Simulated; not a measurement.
# Photoemission of C(111) with SH on 25 % of the top atoms and H on the rest, part 4 of 4

Aim: core-level components, unfolded bands and work function of C(111) with SH on 25 % of the top atoms and H on the rest.

DFT, PBE, plane-wave PAW, scalar-relativistic; PAW set soft_1.

So far, gap on the k-mesh (eV): step 2 (relaxing the atoms) 2.87; step 3 (bands by layer) 2.87.

## (5) Z+1 stand-in on atom 9

System of this step: H8C23SN. The cell holds 33 atoms: 8 H, 1 S, 23 C and 1 N. Its edges and angles: a = 5.044 Å, b = 5.044 Å, c = 21.804 Å, α = 90.0°, β = 90.0°, γ = 60.0°. It derives from C. Regions: ad, 5 atoms (1 S and 4 H); L1, 4 atoms (3 C and 1 N); L2, 4 atoms (4 C); L3, 4 atoms (4 C); mid, 4 atoms (4 C); rest, 12 atoms (8 C and 4 H). Vacuum lies along c.

The same swap on atom 9.

The input, input.yaml:

```yaml
crystal:
  lattice:
    - [5.044499777, 0.0, 0.0]
    - [2.5222498885, 4.3686649563, 0.0]
    - [0.0, 0.0, 21.8036689229]
  atoms:
    - { symbol: H, position: [0.2745797135, -0.1379911813, 0.6849435576] }
    - { symbol: S, position: [-0.0276291347, 0.0138362714, 0.6721738952] }
    - { symbol: H, position: [0.5042218203, 0.0019955776, 0.6338932489] }
    - { symbol: H, position: [-5.1129e-06, 0.5000684872, 0.6338404442] }
    - { symbol: H, position: [0.5041434845, 0.4936756431, 0.6338846789] }
    - { symbol: C, position: [-0.0004531133, 0.0001094114, 0.585238225] }
    - { symbol: C, position: [0.5006104055, 0.0003891305, 0.5833511687] }
    - { symbol: C, position: [0.0004315694, 0.4997584454, 0.5833485165] }
    - { symbol: "N", position: [0.5006984086, 0.4988094538, 0.5833422317] }
    - { symbol: C, position: [0.8337808074, 0.3334489674, 0.5613703068] }
    - { symbol: C, position: [0.3333452118, 0.3332577072, 0.5607033913] }
    - { symbol: C, position: [0.8336666062, 0.832656171, 0.561327835] }
    - { symbol: C, position: [0.3338033082, 0.8330161602, 0.5620944641] }
    - { symbol: C, position: [0.8339822487, 0.3319811981, 0.490092941] }
    - { symbol: C, position: [0.3334872832, 0.3332211846, 0.4898604369] }
    - { symbol: C, position: [0.8339763253, 0.8338830501, 0.4900604579] }
    - { symbol: C, position: [0.3318488549, 0.833982606, 0.4903028203] }
    - { symbol: C, position: [0.1666534624, 0.166555964, 0.4664289481] }
    - { symbol: C, position: [0.6667861001, 0.1665537372, 0.4663440176] }
    - { symbol: C, position: [0.166645121, 0.6666789494, 0.4664203085] }
    - { symbol: C, position: [0.6665845564, 0.6666186649, 0.4668082957] }
    - { symbol: C, position: [0.166666667, 0.166666667, 0.395568844] }
    - { symbol: C, position: [0.666666667, 0.166666667, 0.395568844] }
    - { symbol: C, position: [0.166666667, 0.666666667, 0.395568844] }
    - { symbol: C, position: [0.666666667, 0.666666667, 0.395568844] }
    - { symbol: C, position: [0.0, 0.0, 0.371955749] }
    - { symbol: C, position: [0.5, 0.0, 0.371955749] }
    - { symbol: C, position: [0.0, 0.5, 0.371955749] }
    - { symbol: C, position: [0.5, 0.5, 0.371955749] }
    - { symbol: H, position: [0.0, 0.0, 0.321046885] }
    - { symbol: H, position: [0.5, 0.0, 0.321046885] }
    - { symbol: H, position: [0.0, 0.5, 0.321046885] }
    - { symbol: H, position: [0.5, 0.5, 0.321046885] }
kpoints:
  mp_grid: { grid: [6, 6, 1] }
scf:
  occupations: { method: fermi_dirac, width: 0.02 }
  n_extra_bands: 25
hamiltonian:
  xc: pbe
  pseudopotentials: { kind: paw, paw: { folder: soft_1 } }
output:
  forces: true
  write_potential: true
  volumetric_format: []
efield:
  axis: 3
  dipole_correction: true
```

Launch:

```console
$ dft run input.yaml --threads 4 --pin off --max-ram 11264MiB --backend cpu --events-out ev --progress --plain --runs-dir out
```

Numbers of over 12 decimals in the logs are rounded to 6 here.

The program printed:

```text
[...]
Crystal: 33 atoms, lattice volume = 480.503 Å³
Basis set: ecut = 420 eV, 9499 PW (Γ), exchange–correlation on 72×72×300 points (8 copies of the dense FFT grid, shifted against one another)
Bands: 81, of which v1, the nominal top of the filled ones, is band 56 counted from 1 (55 counted from 0)
Symmetry: 1 space group operations
[...]
k-point 1: bands = [... 52 lower, -0.5536, -0.2848, -0.0631, 4.2063, 4.2790, 4.4462, 4.7825, 5.6984, ... 21 higher]
  k-point 2: bands = [... 52 lower, -1.3229, -0.7349, -0.2520, 4.4011, 4.7702, 4.8607, 5.1564, 5.7786, ... 21 higher]
  k-point 19: bands = [... 52 lower, -1.5628, -1.4290, -0.1630, 3.9191, 4.5302, 5.2746, 5.4483, 5.6745, ... 21 higher]
[key lines of the parts left out:]
SCF converged after 20 iterations
Free energy (F): -7179.756430 eV
Fermi energy:    4.240927 eV
Dipole field:    D = -0.016115 V/Å  (p = -0.042793 e·Å, saw-weighted, corrected)
Work function:   Φ+ = 2.3167 eV   Φ− = 1.9636 eV (in doubt: plateau slope 1.5e-2 eV/Å)
```

Run time: 1.8 min. Hardware: 4 threads of Intel Xeon at 2.50GHz (Skylake/Cascade Lake), shared host; peak memory 1.4 GiB.

This step gave:

```yaml
free_energy: -7179.7564 eV
energy_at_zero_smearing: -7179.7520 eV
smearing_term_ts: 0.008840 eV
fermi_energy: 4.241 eV
```

## (6) Z+1 stand-in on atom 10

System of this step: H8C23SN. The cell holds 33 atoms: 8 H, 1 S, 23 C and 1 N. Cell: a = 5.044 Å, b = 5.044 Å, c = 21.804 Å, α = 90.0°, β = 90.0°, γ = 60.0°. It derives from C. Regions: ad, 5 atoms (1 S and 4 H); L1, 4 atoms (4 C); L2, 4 atoms (1 N and 3 C); L3, 4 atoms (4 C); mid, 4 atoms (4 C); rest, 12 atoms (8 C and 4 H). Vacuum lies along c.

The same swap on atom 10.

Edit input.yaml of step 5 so:

```diff
@@ -14,4 +14,4 @@
     - { symbol: C, position: [0.0004315694, 0.4997584454, 0.5833485165] }
-    - { symbol: "N", position: [0.5006984086, 0.4988094538, 0.5833422317] }
-    - { symbol: C, position: [0.8337808074, 0.3334489674, 0.5613703068] }
+    - { symbol: C, position: [0.5006984086, 0.4988094538, 0.5833422317] }
+    - { symbol: "N", position: [0.8337808074, 0.3334489674, 0.5613703068] }
     - { symbol: C, position: [0.3333452118, 0.3332577072, 0.5607033913] }
```

The program printed:

```text
[...]
Crystal: 33 atoms, lattice volume = 480.503 Å³
Basis set: ecut = 420 eV, 9499 PW (Γ), exchange–correlation on 72×72×300 points (8 copies of the dense FFT grid, shifted against one another)
Bands: 81, of which v1, the nominal top of the filled ones, is band 56 counted from 1 (55 counted from 0)
Symmetry: 1 space group operations
[...]
k-point 1: bands = [... 52 lower, -0.6803, -0.4933, -0.0648, 4.1770, 4.3243, 4.3954, 4.7640, 5.5691, ... 21 higher]
  k-point 2: bands = [... 52 lower, -1.3973, -0.7407, -0.5353, 4.3051, 4.6660, 4.8132, 4.9539, 5.6851, ... 21 higher]
  k-point 19: bands = [... 52 lower, -1.5896, -1.4265, -0.4968, 4.4203, 4.8337, 5.0723, 5.2848, 5.5973, ... 21 higher]
[key lines of the parts left out:]
SCF converged after 17 iterations
Free energy (F): -7179.239751 eV
Fermi energy:    4.327525 eV
Dipole field:    D = -0.005617 V/Å  (p = -0.014916 e·Å, saw-weighted, corrected)
Work function:   Φ+ = 2.2100 eV   Φ− = 2.0867 eV (in doubt: plateau slope 1.6e-2 eV/Å)
```

Run time: 97 s. Hardware: 4 threads; peak memory 1.4 GiB.

Numbers from this step:

| Quantity | Value |
| --- | --- |
| free energy | -7179.2398 eV |
| energy at zero smearing | -7179.2348 eV |
| smearing term TS | 0.009877 eV |
| Fermi energy | 4.328 eV |

## (7) Z+1 stand-in on atom 18

System of this step: H8C23SN. The cell holds 33 atoms: 8 H, 1 S, 23 C and 1 N. Cell: a = 5.044 Å, b = 5.044 Å, c = 21.804 Å, α = 90.0°, β = 90.0°, γ = 60.0°. It derives from C. Regions: ad, 5 atoms (1 S and 4 H); L1, 4 atoms (4 C); L2, 4 atoms (4 C); L3, 4 atoms (4 C); mid, 4 atoms (1 N and 3 C); rest, 12 atoms (8 C and 4 H). Vacuum lies along c.

The same swap on atom 18.

Edit input.yaml of step 6 so:

```diff
@@ -15,3 +15,3 @@
     - { symbol: C, position: [0.5006984086, 0.4988094538, 0.5833422317] }
-    - { symbol: "N", position: [0.8337808074, 0.3334489674, 0.5613703068] }
+    - { symbol: C, position: [0.8337808074, 0.3334489674, 0.5613703068] }
     - { symbol: C, position: [0.3333452118, 0.3332577072, 0.5607033913] }
@@ -23,3 +23,3 @@
     - { symbol: C, position: [0.3318488549, 0.833982606, 0.4903028203] }
-    - { symbol: C, position: [0.1666534624, 0.166555964, 0.4664289481] }
+    - { symbol: "N", position: [0.1666534624, 0.166555964, 0.4664289481] }
     - { symbol: C, position: [0.6667861001, 0.1665537372, 0.4663440176] }
```

The program printed:

```text
[...]
Crystal: 33 atoms, lattice volume = 480.503 Å³
Basis set: ecut = 420 eV, 9499 PW (Γ), exchange–correlation on 72×72×300 points (8 copies of the dense FFT grid, shifted against one another)
Bands: 81, of which v1, the nominal top of the filled ones, is band 56 counted from 1 (55 counted from 0)
Symmetry: 1 space group operations
[...]
k-point 1: bands = [... 52 lower, -0.9539, -0.5116, -0.3785, 4.1043, 4.2155, 4.5638, 4.6968, 5.4159, ... 21 higher]
  k-point 2: bands = [... 52 lower, -1.5267, -1.1247, -0.3437, 4.3592, 4.6365, 4.7547, 4.9192, 5.7306, ... 21 higher]
  k-point 19: bands = [... 52 lower, -1.7786, -1.6810, -0.2896, 4.4334, 4.7031, 5.0015, 5.1538, 5.6550, ... 21 higher]
[key lines of the parts left out:]
SCF converged after 15 iterations
Free energy (F): -7179.253546 eV
Fermi energy:    4.342185 eV
Dipole field:    D = 0.025608 V/Å  (p = 0.068000 e·Å, saw-weighted, corrected)
Work function:   Φ+ = 1.9274 eV   Φ− = 2.4851 eV (in doubt: plateau slope 1.2e-2 eV/Å)
```

It took 1.7 min on 4 threads; peak memory 1.4 GiB.

Numbers from this step:

- free energy: -7179.2535 eV
- energy at zero smearing: -7179.2513 eV
- smearing term TS: 0.004557 eV
- Fermi energy: 4.342 eV

## (8) Shifts from the Z+1 runs

An atom with a screened core hole acts like the next element, so the difference of two such total energies is the shift between the two sites; positive is more bound. Shifts count from the last listed atom of each element.

| atom | region | replaced by | shell meant | free energy (eV) | shift (eV) |
| --- | --- | --- | --- | --- | --- |
| C6 | layer 1 | N | 1s | -7180.127 | -0.87 |
| C9 | layer 1 | N | 1s | -7179.756 | -0.50 |
| C10 | layer 2 | N | 1s | -7179.240 | +0.01 |
| C18 | middle | N | 1s | -7179.254 | +0.00 |

The stand-in's nearest image is 5.0 Å away. The method gives no absolute levels and the same shift for every shell of an atom.

## (9) Summary of results

```
ionisation potential                                           : 4.79 eV (upper face; lower face 3.69 eV)
electron affinity (Kohn–Sham)                                  : 1.92 eV (slab's lowest empty level against the upper vacuum)
C core shifts among the listed atoms, from the last listed one : -0.87 to +0.01 eV
```

In words: The valence top of C(111) with SH on 25 % of the top atoms and H on the rest lies 4.79 eV (upper face; lower face 3.69 eV) below the vacuum and the lowest empty level 1.92 eV below the vacuum of the upper face. That empty level sits on the lower face (85 % of its weight), so it is a surface level and no edge of the bulk's conduction band; it lies 0.82 eV below the vacuum of that face. Only the strongest levels a point were stored, too few to count surface states. The upper face's value lies 1.09 eV above that of the hydrogen-covered lower face; the difference is the dipole step of the groups. Core shifts by the Z+1 route: C -0.87 to +0.01 eV. Among the sites run, the most bound C 1s level is that of C10 (layer 2), bonded to 4 C; the least bound, 0.89 eV shallower, that of C6 (layer 1), bonded to 3 C and 1 S. With the next element in place the extra electron enters the lowest empty band of the cell, and its attraction to the stand-in enters the order. At 21.2 eV the valence spectrum has its highest listed peaks within 9.95 eV at 3.0 eV (C 2p), 4.3 eV (C 2p), 4.8 eV (C 2p), 5.9 eV (C 2p) and 7.4 eV (C 2p). At 1486.7 eV the valence spectrum has its highest listed peaks within 21.9 eV at 1.1 eV (S 3p), 3.8 eV (mixed, S 3s leading), 5.0 eV (mixed, C 2s leading), 10.9 eV (C 2s) and 13.4 eV (C 2s). The shell named is the one with most of the intensity, cross sections included, not always the one with most states there. The slab's own atoms span 4.7 Å, so bulk bands appear as a few quantum-well levels, and states of the two faces can mix. The program warns of density or levels in the vacuum in some of these runs, so vacuum levels and energy differences can be a little off. The affinity uses the Kohn–Sham gap, which is too small, so the true affinity is lower and the true ionisation potential usually higher.

[Logs are printed without paths, hosts, clocks, repeated set-up lines and the standing remarks that a program may print on its own settings, such as how far it seeks lower states.]

[Hosts, paths, dates, database ids (printed as entryN), source tags and the programs' standing remarks are cut or masked in the printed files.]

[Maps of the electrostatic potential energy from the program leave out the sawtooth potential of an applied field or a dipole correction, so their vacuum need not be flat; work functions include it.]
